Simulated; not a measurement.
# The I–V curve of a HfB2/Li2O/ZrB2 junction, part 4 of 4

What current flows through HfB2/Li2O/ZrB2, and is the curve linear and symmetric? The lower electrode is HfB2 AlB2(0001), the upper one ZrB2 AlB2(0001); the barrier is Li2O fluorite(111) (whole trilayers). In the first transport cell, after relaxation, the nearest pair of electrode and barrier is Hf–Li at 3.40 Å, at a slant, at the lower face and B–Li at 2.59 Å, along the normal, at the upper one. All share a net of side 3.274 Å, which strains the lower electrode by +3.9 %, the upper one by +3.0 % and the barrier by +0.0 %, against typed lattice constants near PBE's. The first steps treat the bulk electrodes alone.

PBE DFT, plane waves, PAW files (the session's first sound run).

So far. Step 4 (Relaxing the interfaces): The largest force component on a free atom ends at 0.016 eV/Å. At one or more of this run's solves the program warned of density in the dipole ramp over its bound, where dipole, forces and levels can be off. Step 5 (The voltage sweep): All 5 points reached self-consistency. On every other mesh point the currents change by up to 52 %. The leads' potential repeats within 90 meV, on the large side, so longer leads could move the currents.

## (6) The open system: T(E)

This step: PBE DFT, plane waves, PAW files; ballistic transmission by layer matching between semi-infinite leads.

The relaxed core is set between ideal electrode layers (this cell holds 9 atomic planes between the electrodes; where that differs from the relaxed slab, whole periods were copied in or cut out without a new relaxation), which the solver continues as semi-infinite leads. A wide energy window on a coarse mesh (12×12) shows where the Fermi level lies against the barrier's bands; the projected density of states shows how far the metals' states reach in.

Contents of input.yaml:

```yaml
crystal:
  lattice:
    - [3.274, 0.0, 0.0]
    - [-1.637, 2.835367172, 0.0]
    - [0.0, 0.0, 74.2910481653]
  atoms:
    - { symbol: Hf, position: [0.0, 0.0, 0.0942240037] }
    - { symbol: B, position: [0.33333333, 0.66666667, 0.1171886372] }
    - { symbol: B, position: [0.66666667, 0.33333333, 0.1171886372] }
    - { symbol: Hf, position: [0.0, 0.0, 0.1401532707] }
    - { symbol: B, position: [0.33333333, 0.66666667, 0.1631179042] }
    - { symbol: B, position: [0.66666667, 0.33333333, 0.1631179042] }
    - { symbol: Hf, position: [0.0, 0.0, 0.1860825377] }
    - { symbol: B, position: [0.33333333, 0.66666667, 0.2090471712] }
    - { symbol: B, position: [0.66666667, 0.33333333, 0.2090471712] }
    - { symbol: Hf, position: [0.0, 0.0, 0.2320118047] }
    - { symbol: B, position: [0.33333333, 0.66666667, 0.2549764382] }
    - { symbol: B, position: [0.66666667, 0.33333333, 0.2549764382] }
    - { symbol: Hf, position: [0.0, 0.0, 0.2779410716] }
    - { symbol: B, position: [0.33333333, 0.66666667, 0.3009057051] }
    - { symbol: B, position: [0.66666667, 0.33333333, 0.3009057051] }
    - { symbol: Hf, position: [0.0, 0.0, 0.3238703386] }
    - { symbol: B, position: [0.33333333, 0.66666667, 0.3468349721] }
    - { symbol: B, position: [0.66666667, 0.33333333, 0.3468349721] }
    - { symbol: Hf, position: [0.0, 0.0, 0.3697996056] }
    - { symbol: B, position: [0.33333333, 0.66666667, 0.3927642391] }
    - { symbol: B, position: [0.66666667, 0.33333333, 0.3927642391] }
    - { symbol: Hf, position: [0.0, 0.0, 0.4151464679] }
    - { symbol: Li, position: [0.33333333, 0.66666667, 0.4531499481] }
    - { symbol: O, position: [0.66666667, 0.33333333, 0.4615197096] }
    - { symbol: Li, position: [0.0, 0.0, 0.4710896382] }
    - { symbol: Li, position: [0.66666667, 0.33333333, 0.4896763764] }
    - { symbol: O, position: [0.0, 0.0, 0.4974489738] }
    - { symbol: Li, position: [0.33333333, 0.66666667, 0.5074291387] }
    - { symbol: Li, position: [0.0, 0.0, 0.525937159] }
    - { symbol: O, position: [0.33333333, 0.66666667, 0.533552601] }
    - { symbol: Li, position: [0.66666667, 0.33333333, 0.5447083136] }
    - { symbol: B, position: [0.66666667, 0.33333333, 0.5795419992] }
    - { symbol: B, position: [0.0, 0.0, 0.5792253474] }
    - { symbol: Zr, position: [0.33333333, 0.66666667, 0.6011811103] }
    - { symbol: B, position: [0.66666667, 0.33333333, 0.6246114862] }
    - { symbol: B, position: [0.0, 0.0, 0.6246114862] }
    - { symbol: Zr, position: [0.33333333, 0.66666667, 0.648041862] }
    - { symbol: B, position: [0.66666667, 0.33333333, 0.6714722378] }
    - { symbol: B, position: [0.0, 0.0, 0.6714722378] }
    - { symbol: Zr, position: [0.33333333, 0.66666667, 0.6949026137] }
    - { symbol: B, position: [0.66666667, 0.33333333, 0.7183329895] }
    - { symbol: B, position: [0.0, 0.0, 0.7183329895] }
    - { symbol: Zr, position: [0.33333333, 0.66666667, 0.7417633654] }
    - { symbol: B, position: [0.66666667, 0.33333333, 0.7651937412] }
    - { symbol: B, position: [0.0, 0.0, 0.7651937412] }
    - { symbol: Zr, position: [0.33333333, 0.66666667, 0.788624117] }
    - { symbol: B, position: [0.66666667, 0.33333333, 0.8120544929] }
    - { symbol: B, position: [0.0, 0.0, 0.8120544929] }
    - { symbol: Zr, position: [0.33333333, 0.66666667, 0.8354848687] }
    - { symbol: B, position: [0.66666667, 0.33333333, 0.8589152446] }
    - { symbol: B, position: [0.0, 0.0, 0.8589152446] }
    - { symbol: Zr, position: [0.33333333, 0.66666667, 0.8823456204] }
    - { symbol: B, position: [0.66666667, 0.33333333, 0.9057759963] }
    - { symbol: B, position: [0.0, 0.0, 0.9057759963] }
kpoints:
  mp_grid: { grid: [12, 12, 1] }
scf:
  occupations: { method: fermi_dirac, width: 0.1 }
  max_iter: 150
hamiltonian:
  xc: pbe
output:
  transmission:
    kmesh: [12, 12]
    e_range: [-2.5, 2.5]
    de: 0.1
    leads: [[9, 12], [42, 45]]
  dos: { projected: true, e_range: [-6, 5], de: 0.05 }
  write_potential: true
  write_density: true
  volumetric_format: npy
```

Started as:

```
dft run input.yaml --threads 4 --pin off --max-ram 16384MiB --backend cpu --events-out ev --progress --plain --runs-dir out
```

Numbers of over 12 decimals in the logs are rounded to 6 here.

What it wrote:

```text
[...]
Crystal: 54 atoms, lattice volume = 689.643 Å³
Basis set: ecut = 420 eV, 13725 PW (Γ)
Bands: 263, of which v1, the nominal top of the filled ones, is band 209 counted from 1 (208 counted from 0)
Symmetry: 6 space group operations
[...]
k-points: 19 of 144 (time reversal used)
[...]
SCF iter   1: F=—  HF=-162710.441229 eV  |F-HF|=—  |Δ(HF+E_count)|=         —  Δρ=9.51e-3  dr2=2.39e2  ethr=1.77e-3  ⟨swp⟩=7.8  Hψ=21185  notcnv=0  defer=227
[...]
SCF iter  16: F=-162709.381514 eV  HF=-162709.381514 eV  |F-HF|=1.69e-8  |Δ(HF+E_count)|=   1.11e-9  Δρ=6.56e-7  dr2=2.09e-8  ethr=2.39e-11  ⟨swp⟩=22.7  Hψ=19652  notcnv=0
SCF 1 converged in 16 iterations: F = -162709.381514 eV  dr2 = 2.09e-8
[...]
transmission: 118 of 1178 steps passed
transmission: 236 of 1178 steps passed
[...]
transmission: 1178 of 1178 steps passed
[...]
SCF converged after 16 iterations
Free energy (F): -162709.381514 eV
[...]
Internal energy: -162709.004022 eV  (E = F + TS)
E sigma→0 (E₀):  -162709.192768 eV
Entropy (-TS):   -0.377492 eV (-6.991 meV/atom)
Fermi energy:    11.239496 eV
[...]
--- Band table (eV; the first three rows and the last of 19) ---
  k-point 0: bands = [... 205 lower, 11.3353, 11.3486, 11.4350, 11.6026, 11.6026, 11.6323, 11.6896, 11.6896, ... 50 higher]
  k-point 1: bands = [... 205 lower, 11.4456, 11.5003, 11.5681, 11.7240, 11.7733, 11.8106, 11.9486, 11.9639, ... 50 higher]
  k-point 2: bands = [... 205 lower, 10.8255, 10.9401, 11.0460, 11.1203, 11.6519, 11.7767, 12.4576, 12.4973, ... 50 higher]
  k-point 18: bands = [... 205 lower, 11.2257, 11.2961, 11.4420, 11.4420, 11.4820, 11.5373, 11.5373, 11.5379, ... 50 higher]
--- Transmission ---
  basis      : 85 plane waves across, 62 finite elements along
  points     : 19, standing for a mesh of 12 x 12
  energies   : 51 from -2.500000 to 2.500000 eV about the Fermi level, 0.100000 eV apart; the leads are filled to 0.000000 eV, and channels, transmission and decay are at 0.000000 eV
  crystal 0  : B2Hf1, at the sites [9, 12], period 3.4121 Å, over 23.88 Å; its Hamiltonian steps by up to 61.3 meV: too much for a lead, lay more layers or, if its atoms are ordered, name the step of that order
    offset         : up to 0.0000 Å between an atom of the period and one for which it stands
    channels       : 2.708333e-1 a spin
    conductance    : none, the energies end too early or step too widely for 300 K: set another output.transmission.e_range or a lower de, or, where they end at an eighth of basis.ecutwfc, a higher one
    slowest decay  : 0.0057 /Å at (0.3333, 0.1667)
  crystal 1  : B2Zr1, at the sites [42, 45], period 3.4813 Å, over 24.37 Å; its Hamiltonian steps by up to 50.8 meV: too much for a lead, lay more layers or, if its atoms are ordered, name the step of that order
[...]
channels       : 3.541667e-1 a spin
[...]
slowest decay  : 0.1009 /Å at (0.2500, 0.1667)
  junction   : crystal 0 to crystal 1, 18.79 to 53.19 Å
    transmission   : 1.133171e-2 a spin
[...]
```

Elapsed: 7.4 min, on 4 threads of Arm Neoverse V1, shared host; peak memory 6 GiB; 29 min of CPU time.

This step gave:

| Quantity | Value |
| --- | --- |
| level to which the leads are filled | 0 eV from the Fermi level |
| transmission at the Fermi level (a spin, zone mean) | 0.01133 |
| channels of the lower lead | 0.2708 |
| channels of the upper lead | 0.3542 |
| potential step in the lower lead | 61.3 meV |
| potential step in the upper lead | 50.8 meV |

One spin. The transmission, zone mean by energy, zero at the Fermi level:

```csv
energy (eV),"transmission, zone mean"
-2.50,0.00313
-2.30,0.00162
-2.20,0.00396
-2.00,0.0278
-1.80,0.0171
-1.60,0.0869
-1.50,0.0121
-1.40,0.0309
-1.30,0.0128
-1.10,0.0228
-0.90,0.0484
-0.80,0.0559
-0.60,0.0126
-0.50,0.0367
-0.40,0.00792
-0.30,0.00792
-0.10,0.0110
0.00,0.0113
0.10,0.0105
0.30,0.00133
0.40,4.3e-4
0.60,1.1e-4
0.80,7.3e-5
0.90,4.7e-5
1.10,3.1e-5
1.30,0.00188
1.50,8.4e-6
1.60,1.1e-5
1.80,1.7e-5
2.00,3.8e-5
2.20,4.1e-5
2.30,2.0e-5
2.50,2.0e-5
```

One spin. The open channels, zone mean by energy, zero at the Fermi level:

```csv
energy (eV),lower lead,upper lead
-2.50,0.667,0.653
-2.40,0.667,0.819
-2.20,0.882,0.729
-2.10,0.840,0.667
-2.00,0.812,0.597
-1.80,0.812,0.812
-1.70,0.854,0.812
-1.60,0.854,0.812
-1.40,0.688,0.854
-1.30,0.674,0.604
-1.10,0.632,0.604
-1.00,0.632,0.632
-0.90,0.632,0.632
-0.70,0.382,0.632
-0.60,0.215,0.382
-0.50,0.257,0.215
-0.30,0.215,0.215
-0.20,0.271,0.257
-0.10,0.271,0.257
0.00,0.271,0.354
0.10,0.438,0.354
0.20,0.354,0.354
0.30,0.521,0.479
0.50,0.771,0.688
0.60,0.896,0.854
0.70,0.812,0.771
0.90,0.785,0.993
1.00,0.951,1.08
1.10,1.08,1.08
1.30,1.41,1.28
1.40,1.41,1.33
1.60,1.78,1.62
1.70,1.78,1.69
1.80,1.73,1.69
2.00,1.81,1.73
2.10,1.85,1.98
2.20,1.77,1.90
2.40,1.96,1.94
2.50,1.83,2.06
```

Transmission over k1 and k2. At 0.0000 eV from the Fermi level; zeros and values more than six decades under the largest are shown at that floor.

log10 of the mean of each cell; the least values stand at a floor. Values, 12 rows by 12 columns:
```
-6.7 -6.7 -6.7 -6.7 -6.7 -6.7 -6.7 -6.7 -5.8 -6.7 -6.7 -5.8
-6.7 -6.7 -6.7 -6.7 -2.8 -6.7 -6.7 -6.7 -6.7 -6.7 -6.7 -6.7
-6.7 -6.7 -6.7 -6.7 -6.7 -6.7 -6.7 -6.7 -6.7 -6.7 -6.7 -6.7
-6.7 -6.7 -2.8 -6.7 -6.7 -1.2 -6.7 -6.7 -2.8 -6.7 -6.7 -5.8
-6.7 -6.7 -6.7 -6.7 -1.2 -0.7 -0.7 -1.2 -6.7 -6.7 -6.7 -6.7
-6.7 -6.7 -6.7 -6.7 -6.7 -0.7 -1.1 -0.7 -6.7 -6.7 -6.7 -6.7
-6.7 -6.7 -6.7 -6.7 -6.7 -1.2 -0.7 -0.7 -1.2 -6.7 -6.7 -6.7
-6.7 -5.8 -6.7 -6.7 -2.8 -6.7 -6.7 -1.2 -6.7 -6.7 -2.8 -6.7
-6.7 -6.7 -6.7 -6.7 -6.7 -6.7 -6.7 -6.7 -6.7 -6.7 -6.7 -6.7
-6.7 -6.7 -6.7 -6.7 -6.7 -6.7 -6.7 -6.7 -2.8 -6.7 -6.7 -6.7
-6.7 -5.8 -6.7 -6.7 -5.8 -6.7 -6.7 -6.7 -6.7 -6.7 -6.7 -6.7
-6.7 -6.7 -6.7 -6.7 -6.7 -6.7 -6.7 -6.7 -6.7 -6.7 -6.7 -6.7
```
Columns: k1 (b1) from -0.5 to 0.417; rows upwards: k2 (b2) from -0.5 to 0.417.

Open channels of the lower lead over k1 and k2. At 0.0000 eV from the Fermi level.

Ten even steps from '_' (0.00) to '@' (3.00):
```
________________--____--
________**______________
________________________
____**____**____**____--
________**----**________
__________--@@--________
__________**----**______
__--____**____**____**__
________________________
________________**______
__--____--______________
________________________
```
Columns: k1 (b1) from -0.5 to 0.417; rows upwards: k2 (b2) from -0.5 to 0.417.

Open channels of the upper lead over k1 and k2. At 0.0000 eV from the Fermi level.

Values, 12 rows by 12 columns:
```
0.00 0.00 0.00 0.00 0.00 0.00 0.00 0.00 1.00 0.00 0.00 1.00
1.00 0.00 0.00 0.00 2.00 0.00 0.00 0.00 1.00 0.00 0.00 0.00
0.00 0.00 0.00 0.00 0.00 0.00 0.00 0.00 0.00 0.00 0.00 0.00
1.00 0.00 2.00 0.00 0.00 2.00 0.00 0.00 2.00 0.00 1.00 1.00
0.00 0.00 0.00 0.00 2.00 1.00 1.00 2.00 0.00 0.00 0.00 0.00
0.00 0.00 0.00 0.00 0.00 1.00 3.00 1.00 0.00 0.00 0.00 0.00
0.00 0.00 0.00 0.00 0.00 2.00 1.00 1.00 2.00 0.00 0.00 0.00
1.00 1.00 1.00 0.00 2.00 0.00 0.00 2.00 0.00 0.00 2.00 0.00
0.00 0.00 0.00 0.00 0.00 0.00 0.00 0.00 0.00 0.00 0.00 0.00
1.00 0.00 0.00 0.00 1.00 0.00 0.00 0.00 2.00 0.00 0.00 0.00
0.00 1.00 0.00 0.00 1.00 0.00 0.00 0.00 0.00 0.00 0.00 0.00
0.00 0.00 1.00 0.00 1.00 0.00 0.00 0.00 1.00 0.00 1.00 0.00
```
Columns: k1 (b1) from -0.5 to 0.417; rows upwards: k2 (b2) from -0.5 to 0.417.

Projected DOS an atom over height of the atomic layer and energy from the Fermi level. Layers: Hf B2 Hf B2 Hf B2 Hf B2 Hf B2 Hf B2 Hf B2 Hf Li O Li Li O Li Li O Li B2 Zr B2 Zr B2 Zr B2 Zr B2 Zr B2 Zr B2 Zr B2; projections on atoms miss part of the total, and the computed bands can run out at the top of the range; a column is the mean of 3 neighbouring layers, the last of those left over.

Ten even steps from '_' (0.00 states/eV) to '@' (1.56 states/eV), each cell a mean:
```
++--**--++______--==--====
++--++--==______--##==##--
==--++--==______--**==**--
==::--::==______::==--==--
==::--::==______::==::==--
++::--::==______::==::==::
--::--::==______..--::--..
--::::::--______..--::--..
..........________......__
--__..__--______....__....
==______==..__--::..__..--
::__..__..__--@@....__....
--......::==##==::::..::::
--..::..--##**--::--::::::
::::::..::====..--==--====
--::------==::__--====++--
--++++++--..____--======--
::--::--::______::::::::..
::::::::::______..::::::::
::::::::::______..::::::..
..::::::..______..........
..........______..........
```
Columns: height of the atomic layer (Å) from 8.71 to 65.5 (not evenly spaced); rows upwards: energy from the Fermi level (eV) from -6 to 5.05.

At the Fermi level the transmission is 0.011, as a zone mean for one spin on this coarse mesh. At the Fermi level the layers of this cell's barrier hold from 4.7e-4 to 0.26 states an eV and atom. In the worse lead the potential repeats within 61 meV, which the program flags as too much for a lead, so G carries that doubt.

## (7) A repeat with changed settings

This step: PBE DFT, plane waves, PAW files; current against voltage, self-consistent between two reservoirs; changed: crystal.lattice = [[2.2918, 0.0, 0.0], [-1.1459, 1.98475702, 0.0], [0.0, 0.0, 52.00373372]].

The setting was drawn as a possible misstep, on purpose. Where the input is shown as a difference, that is against the step before, not the twin.

The cell differs from the one that the last finished run ended in (a 3.274 → 2.292 Å, b 3.274 → 2.292 Å, c 74.291 → 52.004 Å).

Edit input.yaml of step 6 so:

```diff
@@ -2,5 +2,5 @@
   lattice:
-    - [3.274, 0.0, 0.0]
-    - [-1.637, 2.835367172, 0.0]
-    - [0.0, 0.0, 74.2910481653]
+    - [2.2918, 0.0, 0.0]
+    - [-1.1459, 1.98475702, 0.0]
+    - [0.0, 0.0, 52.00373372]
   atoms:
@@ -68,8 +68,7 @@
 output:
-  transmission:
-    kmesh: [12, 12]
-    e_range: [-2.5, 2.5]
-    de: 0.1
+  current_voltage:
+    bias: [1.2, 1.5, -1.2, -1.5]
+    kmesh: [18, 18]
     leads: [[9, 12], [42, 45]]
-  dos: { projected: true, e_range: [-6, 5], de: 0.05 }
+    electrode_ends: [21, 32]
   write_potential: true
```

What it wrote:

```text
Error: inconsistent input (output.current_voltage, crystal): the cell leaves 9.800 Å of vacuum along the normal of its first two vectors, and 10 Å are needed to part the ends of the two leads (14 Å serve well). It is the widest gap over the second lead that is listed
```

It took 0.07 s on 4 threads; peak memory 0.089 GiB.

The program refused the input before any cycle.

The program's message: “Error: inconsistent input (output.current_voltage, crystal): the cell leaves 9.800 Å of vacuum along the normal of its first two vectors, and 10 Å are needed to part the ends of the two leads (14 Å se …”

The change that led to it: crystal.lattice.

## (8) Outcome

```yaml
conductance_at_zero_bias: 6.2e12 S/m²
current_density_at_minus_1p5_v: -2.6e12 A/m²
current_density_at_minus_1p2_v: -2.6e12 A/m²
current_density_at_plus_1p2_v: 1.2e12 A/m²
current_density_at_plus_1p5_v: 1.1e12 A/m²
```

In words: At 1.5 V the junction carries 1.1e12 A/m². Against the linear law (zero-bias conductance times bias) the currents are 0.28 (-1.5 V), 0.35 (-1.2 V), 0.16 (+1.2 V) and 0.12 (+1.5 V) times as large. At the Fermi level the layers of the barrier in the wide-window run (9 planes) hold from 4.7e-4 to 0.26 states an eV and atom. The forward current is 0.45 times the reverse one at ±1.2 V and 0.42 times the reverse one at ±1.5 V. Between +1.2 and +1.5 V the size of the current falls as the size of the bias grows: a negative differential resistance, if the mesh is fine enough to trust it. On every other mesh point the current differs by up to 52 %, and the leads' misfit reaches 90 meV; ratios near 1 within such errors aren't resolved. At -1.5 V, -1.2 V, +1.2 V and +1.5 V states bound at the junction, filled by the side they lie on, hold more charge than the bias moved, so the potential there rests on that rule. Between 98 and 98 % of the bias drops across the junction. No spin-orbit coupling, phonons, disorder or image charges enter; the interfaces are ordered, one cell wide and lattice-matched by strain. Semilocal gaps are too small, which can bring a band edge of the barrier nearer to the Fermi level than it is.

[Logs are printed without paths, hosts, clocks, repeated set-up lines and the standing remarks that a program may print on its own settings, such as how far it seeks lower states.]

[Hosts, paths, dates, database ids (printed as entryN), source tags and the programs' standing remarks are cut or masked in the printed files.]
